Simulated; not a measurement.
# Transmission past a defect: (2,2) C nanotube, B in place of one C

What does the defect do to the conductance?

Program: an electronic-structure code. Level of theory: DFT PBE, plane waves, PAW; relaxation of a wire's period, in the first sound run; inputs show where later runs differ. Results are calculated unless marked as measured.

This is a report of a sequence of runs, with most program output left out.

## Step 1: Set-up

The cell holds 8 atoms: 8 C. Cell: a = 9.512 Å, b = 9.512 Å, c = 2.460 Å, α = 90.0°, β = 90.0°, γ = 90.0°. Vacuum lies along a and b. The structure's axis is c.

## Step 2: Relaxing the period

Band widths follow the bond lengths, so the wire is relaxed first. The atoms and the third cell vector are free; the box across stays fixed as vacuum. A Fermi-Dirac smearing is set since the result may be a metal. The pressure printed is a third of the stress's trace over the whole box, vacuum included; only the stress along the axis is relaxed.

Contents of input.yaml:

```yaml
crystal:
  lattice:
    - [9.512, 0.0, 0.0]
    - [0.0, 9.512, 0.0]
    - [0.0, 0.0, 2.4595121467]
  atoms:
    - { symbol: C, position: [0.571278403, 0.623457807, 0.0] }
    - { symbol: C, position: [0.642556795, 0.500000012, 0.0] }
    - { symbol: C, position: [0.376542217, 0.571278403, 0.5] }
    - { symbol: C, position: [0.500000012, 0.642556795, 0.5] }
    - { symbol: C, position: [0.500000012, 0.35744323, 0.5] }
    - { symbol: C, position: [0.623457807, 0.428721621, 0.5] }
    - { symbol: C, position: [0.35744323, 0.500000012, 0.0] }
    - { symbol: C, position: [0.428721621, 0.376542217, 0.0] }
kpoints:
  mp_grid: { grid: [1, 1, 33] }
scf:
  occupations: { method: fermi_dirac, width: 0.05 }
hamiltonian:
  xc: pbe
relax:
  cell: { fix: [a, b, alpha, beta, gamma] }
  max_steps: 60
```

Launch:

```bash
dft run input.yaml --threads 4 --pin off --max-ram 16384MiB --backend cpu --events-out ev --progress --plain --runs-dir out
```

Run time: 34 s. Hardware: 4 threads of Arm Neoverse V2, shared host; peak memory 0.53 GiB; 2.1 min of CPU time.

Relaxation path (22 of 31):

| step | energy less that of the first step (eV) | largest force component (eV/Å) | pressure (GPa) | volume (Å³) |
| --- | --- | --- | --- | --- |
| 1 | 0.0000 | 2.1842 | 11.26 | 222.53 |
| 2 | -0.8285 | 0.8440 | 4.15 | 228.28 |
| 4 | -0.9964 | 0.1179 | -0.14 | 232.73 |
| 5 | -0.9963 | 0.0971 | -0.10 | 234.06 |
| 7 | -0.9994 | 0.0230 | 0.01 | 233.32 |
| 8 | -1.0000 | 0.0106 | -0.03 | 233.34 |
| 10 | -1.0008 | 0.0348 | 0.09 | 233.18 |
| 11 | -1.0002 | 0.1171 | -0.47 | 233.32 |
| 12 | -1.0014 | 0.0141 | -0.03 | 233.43 |
| 14 | -1.0022 | 0.0796 | -0.32 | 233.44 |
| 15 | -1.0030 | 0.0351 | -0.14 | 233.33 |
| 17 | -1.0045 | 0.0470 | -0.18 | 233.32 |
| 18 | -1.0049 | 0.0615 | -0.19 | 233.36 |
| 20 | -1.0057 | 0.0036 | -0.04 | 233.37 |
| 21 | -1.0048 | 0.1030 | -0.41 | 233.34 |
| 22 | -1.0060 | 0.0099 | -0.02 | 233.34 |
| 24 | -1.0063 | 0.0074 | -0.03 | 233.35 |
| 25* | -1.0239 | 0.0051 | 0.09 | 233.35 |
| 27 | -1.0243 | 0.0128 | -0.04 | 233.67 |
| 28 | -1.0232 | 0.0957 | -0.30 | 233.38 |
| 30 | -1.0248 | 0.0028 | 0.01 | 233.61 |
| 31* | -1.0249 | 0.0029 | 0.01 | 233.61 |

Relaxation steps marked * repeat the geometry before them on a plane-wave basis chosen anew for their cell, so energy and pressure can jump there. Other such steps can lie between the rows shown. Relaxation steps 9, 11, 21, 23, 28 were tried and not accepted.

The run keeps the 8 symmetry operations that it works with, so distortions that break them were not tested.

| cell as run | before | after | change |
| --- | --- | --- | --- |
| c (Å) | 2.460 | 2.582 | +5.0 % |

The atoms that moved most (Å, along periodic axes as changes of fractional coordinates times the final cell, across vacuum about the mean position):

| atom | dx | dy | dz | length |
| --- | --- | --- | --- | --- |
| C3 | 0.355 | 0.467 | 0.000 | 0.587 |
| C1 | 0.467 | -0.355 | 0.000 | 0.587 |
| C8 | -0.467 | 0.355 | 0.000 | 0.587 |
| C6 | -0.355 | -0.467 | 0.000 | 0.587 |
| C4 | 0.558 | -0.061 | 0.000 | 0.561 |
| C7 | 0.061 | 0.558 | 0.000 | 0.561 |
| C2 | -0.061 | -0.558 | 0.000 | 0.561 |
| C5 | -0.558 | 0.061 | 0.000 | 0.561 |

This step gave:

```
energy at zero smearing    : -1998.9427 eV
cell length along the wire : 2.582 Å
```

The cell's length comes to 2.582 Å with spin left out.

## Step 3: The perfect wire

This step: DFT PBE, plane waves, PAW; channels and complex bands of a perfect wire.

At the relaxed period the Bloch states of the perfect wire are found at each energy: those that move forward count the open channels, and those that decay describe how a disturbance dies away inside the wire itself. An energy step of 0.05 eV is too coarse for the program's thermal average, and saves time.

Contents of input.yaml:

```yaml
crystal:
  lattice:
    - [9.512, 0.0, 0.0]
    - [0.0, 9.512, 0.0]
    - [0.0, 0.0, 2.5819592371]
  atoms:
    - { symbol: C, position: [0.620405368, 0.586106373, 0.0] }
    - { symbol: C, position: [0.636093403, 0.441334353, 0.0] }
    - { symbol: C, position: [0.413893627, 0.620405368, 0.5] }
    - { symbol: C, position: [0.558665647, 0.636093403, 0.5] }
    - { symbol: C, position: [0.441334353, 0.363906597, 0.5] }
    - { symbol: C, position: [0.586106373, 0.379594632, 0.5] }
    - { symbol: C, position: [0.363906597, 0.558665647, 0.0] }
    - { symbol: C, position: [0.379594632, 0.413893627, 0.0] }
kpoints:
  mp_grid: { grid: [1, 1, 31] }
scf:
  occupations: { method: fermi_dirac, width: 0.05 }
hamiltonian:
  xc: pbe
output:
  transmission:
    e_range: [-1.5, 1.5]
    de: 0.05
    kmesh: [1, 1]
    reduced_basis: true
    leads: [[0, 0]]
basis:
  ecutwfc: "340 eV"
```

Run time: 1.8 min. Hardware: 4 threads; peak memory 3.1 GiB; 6.8 min of CPU time.

This step gave:

```
energy at zero smearing                                  : -1998.6571 eV
channels at the energy nearest the Fermi level, one spin : 2
band gap                                                 : 0 eV
```

Open channels of the lead, one spin against energy, zero at the Fermi level:

| energy (eV) | open channels of the lead, one spin |
| --- | --- |
| -1.50 | 1 |
| -1.40 | 1 |
| -1.30 | 1 |
| -1.20 | 1 |
| -1.10 | 1 |
| -1.00 | 1 |
| -0.90 | 1 |
| -0.80 | 1 |
| -0.65 | 1 |
| -0.55 | 1 |
| -0.45 | 1 |
| -0.35 | 1 |
| -0.25 | 2 |
| -0.15 | 2 |
| -0.05 | 2 |
| 0.00 | 2 |
| 0.05 | 2 |
| 0.15 | 2 |
| 0.25 | 2 |
| 0.35 | 2 |
| 0.45 | 2 |
| 0.55 | 2 |
| 0.65 | 2 |
| 0.80 | 3 |
| 0.90 | 3 |
| 1.00 | 3 |
| 1.10 | 3 |
| 1.20 | 3 |
| 1.30 | 3 |
| 1.40 | 3 |
| 1.50 | 3 |

The slowest values at each energy, most degenerate partners merged, listed up to 1.5 1/Å. The Im kz of the slowest decaying states by energy, zero at the Fermi level:

| energy (eV) | decay 1 (Å⁻¹) | decay 2 (Å⁻¹) | decay 3 (Å⁻¹) | decay 4 (Å⁻¹) |
| --- | --- | --- | --- | --- |
| -1.50 | 0.184 | 0.285 | 0.306 | 0.411 |
| -1.35 | 0.207 | 0.296 | 0.301 | 0.414 |
| -1.20 | 0.220 | 0.220 | 0.284 | 0.314 |
| -1.05 | 0.225 | 0.269 | 0.327 | 0.417 |
| -0.90 | 0.224 | 0.251 | 0.339 | 0.418 |
| -0.75 | 0.216 | 0.228 | 0.349 | 0.419 |
| -0.60 | 0.196 | 0.203 | 0.359 | 0.419 |
| -0.45 | 0.148 | 0.183 | 0.368 | 0.420 |
| -0.30 | 0.153 | 0.376 | 0.419 | 0.419 |
| -0.15 | 0.109 | 0.383 | 0.419 | 0.622 |
| 0.00 | 0.0642 | 0.390 | 0.418 | 0.568 |
| 0.15 | 0.161 | 0.396 | 0.416 | 0.507 |
| 0.30 | 0.214 | 0.401 | 0.415 | 0.436 |
| 0.45 | 0.253 | 0.349 | 0.406 | 0.413 |
| 0.60 | 0.228 | 0.286 | 0.410 | 0.410 |
| 0.75 | 0.314 | 0.407 | 0.413 | 0.692 |
| 0.90 | 0.339 | 0.404 | 0.415 | 0.692 |
| 1.05 | 0.363 | 0.400 | 0.415 | 0.680 |
| 1.20 | 0.385 | 0.396 | 0.411 | 0.625 |
| 1.35 | 0.391 | 0.400 | 0.406 | 0.566 |
| 1.50 | 0.366 | 0.385 | 0.426 | 0.514 |

At the computed energy nearest the Fermi level there are 2 channels a spin.

## Step 4: Relaxation of the scattering region

This step: DFT PBE, plane waves, PAW; relaxation of a junction in a wire, ends held.

System of this step: (2,2) C nanotube, B in place of one C. The cell holds 72 atoms: 71 C and 1 B. Cell: a = 9.512 Å, b = 9.512 Å, c = 23.238 Å, α = 90.0°, β = 90.0°, γ = 90.0°. Regions: held atoms, 48 atoms (48 C); free atoms, 24 atoms (23 C and 1 B). Vacuum lies along a and b. The structure's axis is c.

24 atoms at the defect are free to relax, while 48 stay where the perfect wire has them, so that the ends still repeat as a lead. The cutoff is set under the files' recommended one to save time.

Contents of input.yaml:

```yaml
crystal:
  lattice:
    - [9.512, 0.0, 0.0]
    - [0.0, 9.512, 0.0]
    - [0.0, 0.0, 23.2376331343]
  atoms:
    - { symbol: C, position: [0.620405368, 0.586106373, 0.0] }
    - { symbol: C, position: [0.636093403, 0.441334353, 0.0] }
    - { symbol: C, position: [0.413893627, 0.620405368, 0.055555556] }
    - { symbol: C, position: [0.558665647, 0.636093403, 0.055555556] }
    - { symbol: C, position: [0.441334353, 0.363906597, 0.055555556] }
    - { symbol: C, position: [0.586106373, 0.379594632, 0.055555556] }
    - { symbol: C, position: [0.363906597, 0.558665647, 0.0] }
    - { symbol: C, position: [0.379594632, 0.413893627, 0.0] }
[... 60 atom lines left out ...]
    - { symbol: C, position: [0.441334353, 0.363906597, 0.944444444] }
    - { symbol: C, position: [0.586106373, 0.379594632, 0.944444444] }
    - { symbol: C, position: [0.363906597, 0.558665647, 0.888888889] }
    - { symbol: C, position: [0.379594632, 0.413893627, 0.888888889] }
magnetization:
  spin_polarized: true
kpoints:
  mp_grid: { grid: [1, 1, 1] }
scf:
  occupations: { method: fermi_dirac, width: 0.1 }
hamiltonian:
  xc: pbe
relax:
  constraints:
    - { sites: [0, 1, 2, 3, 4, 5, 6, 7, 8, 9, 10, 11, 12, 13, 14, 15, 16, 17, 18, 19, 20, 21, 22, 23, 48, 49, 50, 51, 52, 53, 54, 55, 56, 57, 58, 59, 60, 61, 62, 63, 64, 65, 66, 67, 68, 69, 70, 71] }
  f_tol: 0.07
  max_steps: 30
basis:
  ecutwfc: "340 eV"
```

It took 69 s on 4 threads; peak memory 2 GiB; 4.5 min of CPU time.

Step by step:

| step | energy less that of the first step (eV) | largest force component (eV/Å) |
| --- | --- | --- |
| 1 | 0.0000 | 6.4260 |
| 2 | -0.6313 | 3.1049 |
| 3 | -0.6034 | 2.2119 |
| 4 | -0.8109 | 1.0960 |
| 5 | -0.8462 | 0.2680 |
| 6 | -0.8519 | 0.0519 |

Relaxation step 3 was tried and not accepted.

The atoms that moved most (Å):

| atom | dx | dy | dz | length |
| --- | --- | --- | --- | --- |
| C38 | 0.153 | -0.116 | 0.003 | 0.192 |
| B37 | -0.040 | -0.118 | 0.000 | 0.125 |
| C40 | -0.062 | -0.069 | -0.039 | 0.100 |
| C48 | -0.054 | -0.066 | 0.040 | 0.094 |
| C35 | -0.048 | -0.050 | 0.003 | 0.070 |
| C39 | -0.030 | -0.044 | 0.002 | 0.053 |
| C34 | -0.009 | -0.027 | 0.043 | 0.052 |
| C47 | -0.025 | -0.041 | 0.006 | 0.048 |

Numbers from this step:

- energy at zero smearing: -17894.0803 eV
- absolute moment: 0 μB

The largest force component on a free atom ends at 0.052 eV/Å, under the limit of 0.07. B ends nearest to C at 1.55 Å, C at 1.55 Å and C at 1.58 Å.

## Step 5: Transmission between the leads

This step: DFT PBE, plane waves, PAW; transmission of a junction in a wire.

The cell is now read as a scatterer between two semi-infinite leads, named by two sites one period apart. The scattering states in its self-consistent potential are matched to the leads' states at each energy. One point across is taken, as for a wire in vacuum.

Contents of input.yaml:

```yaml
crystal:
  lattice:
    - [9.512, 0.0, 0.0]
    - [0.0, 9.512, 0.0]
    - [0.0, 0.0, 23.2376331343]
  atoms:
    - { symbol: C, position: [0.620405368, 0.586106373, 0.0] }
    - { symbol: C, position: [0.636093403, 0.441334353, 0.0] }
    - { symbol: C, position: [0.413893627, 0.620405368, 0.055555556] }
    - { symbol: C, position: [0.558665647, 0.636093403, 0.055555556] }
    - { symbol: C, position: [0.441334353, 0.363906597, 0.055555556] }
    - { symbol: C, position: [0.586106373, 0.379594632, 0.055555556] }
    - { symbol: C, position: [0.363906597, 0.558665647, 0.0] }
    - { symbol: C, position: [0.379594632, 0.413893627, 0.0] }
[... 60 atom lines left out ...]
    - { symbol: C, position: [0.441334353, 0.363906597, 0.944444444] }
    - { symbol: C, position: [0.586106373, 0.379594632, 0.944444444] }
    - { symbol: C, position: [0.363906597, 0.558665647, 0.888888889] }
    - { symbol: C, position: [0.379594632, 0.413893627, 0.888888889] }
kpoints:
  mp_grid: { grid: [1, 1, 4] }
scf:
  occupations: { method: fermi_dirac, width: 0.05 }
hamiltonian:
  xc: pbe
output:
  transmission:
    e_range: [-1.5, 1.5]
    de: 0.05
    kmesh: [1, 1]
    reduced_basis: true
    leads: [[64, 0]]
  dos: { projected: true, e_range: [-4, 3] }
  write_potential: true
  write_density: true
  volumetric_format: npy
  elf: true
basis:
  ecutwfc: "340 eV"
```

Wall time 6.1 min (4 threads); peak memory 4 GiB.

This step gave:

```yaml
energy_at_zero_smearing: -17894.1452 eV
transmission_at_the_energy_nearest_the_fermi_level_one_spin: 0.8999
step_of_the_lead_s_hamiltonian: 14.8 meV
```

The transmission, one spin by energy, zero at the Fermi level:

| energy (eV) | transmission, one spin |
| --- | --- |
| -1.50 | 0.903 |
| -1.40 | 0.924 |
| -1.35 | 0.930 |
| -1.25 | 0.938 |
| -1.20 | 0.940 |
| -1.10 | 0.942 |
| -1.00 | 0.942 |
| -0.95 | 0.942 |
| -0.85 | 0.940 |
| -0.75 | 0.937 |
| -0.70 | 0.935 |
| -0.60 | 0.931 |
| -0.55 | 0.929 |
| -0.45 | 0.927 |
| -0.35 | 0.940 |
| -0.30 | 0.976 |
| -0.20 | 1.25 |
| -0.10 | 0.999 |
| -0.05 | 0.600 |
| 0.00 | 0.900 |
| 0.05 | 1.73 |
| 0.10 | 0.964 |
| 0.20 | 1.82 |
| 0.30 | 1.92 |
| 0.35 | 1.94 |
| 0.45 | 1.97 |
| 0.55 | 1.98 |
| 0.60 | 1.98 |
| 0.70 | 1.71 |
| 0.75 | 2.07 |
| 0.85 | 2.42 |
| 0.95 | 2.54 |
| 1.00 | 2.58 |
| 1.10 | 2.63 |
| 1.20 | 2.65 |
| 1.25 | 2.65 |
| 1.35 | 2.66 |
| 1.40 | 2.66 |
| 1.50 | 2.67 |

Table of open channels of the lead, one spin by energy, zero at the Fermi level:

energy (eV), open channels of the lead, one spin and a bar from the least value:
```
    -1.50       1.00 
    -1.35       1.00 
    -1.20       1.00 
    -1.05       1.00 
    -0.95       1.00 
    -0.80       1.00 
    -0.65       1.00 
    -0.50       1.00 
    -0.35       1.00 
    -0.20       2.00 ###############
    -0.05       2.00 ###############
     0.00       2.00 ###############
     0.05       2.00 ###############
     0.20       2.00 ###############
     0.35       2.00 ###############
     0.50       2.00 ###############
     0.65       2.00 ###############
     0.80       3.00 ##############################
     0.95       3.00 ##############################
     1.05       3.00 ##############################
     1.20       3.00 ##############################
     1.35       3.00 ##############################
     1.50       3.00 ##############################
```

Projected DOS an atom over height of the atomic layer and energy from the Fermi level.  broadened by a Gaussian of 0.15 eV, since few k-points sample the long cell.

Ten even steps from '_' (0.028 states/eV) to '@' (0.554 states/eV), each cell a mean:
```
----::--------------==----------::--
--------==----====--==------==------
==================++================
--------::--::----==----::----------
::::::::::::::::--++--::::::::::::::
====--==========##%%##==========--==
++++++++++++++--==--==--++++++++++++
..::::::::::::..______..::::::::::::
____________..__________..__________
____________________________________
____________________________________
__________________..________________
......__......::..==..::......__....
--====----::--::--==------::----====
------==------::==::==::------==----
------==--==--::------::--==--==----
======--==++==============++==--====
==============++++++++++============
======++==--++##********==--==++====
******++******%%########****++++****
@@@@@@@@@@@@%%####++####%%@@@@@@@@@@
####%%%%%%####**%%**%%**####%%%%%%##
```
Columns: height of the atomic layer (Å) from 0 to 21.9; rows upwards: energy from the Fermi level (eV) from -3.98 to 1.47.

(Part 1 of 2 ends here.)

[Logs are printed without paths, hosts, clocks, repeated set-up lines and the standing remarks that a program may print on its own settings, such as how far it seeks lower states.]

[Hosts, paths, dates, database ids (printed as entryN), source tags and the programs' standing remarks are cut or masked in the printed files.]
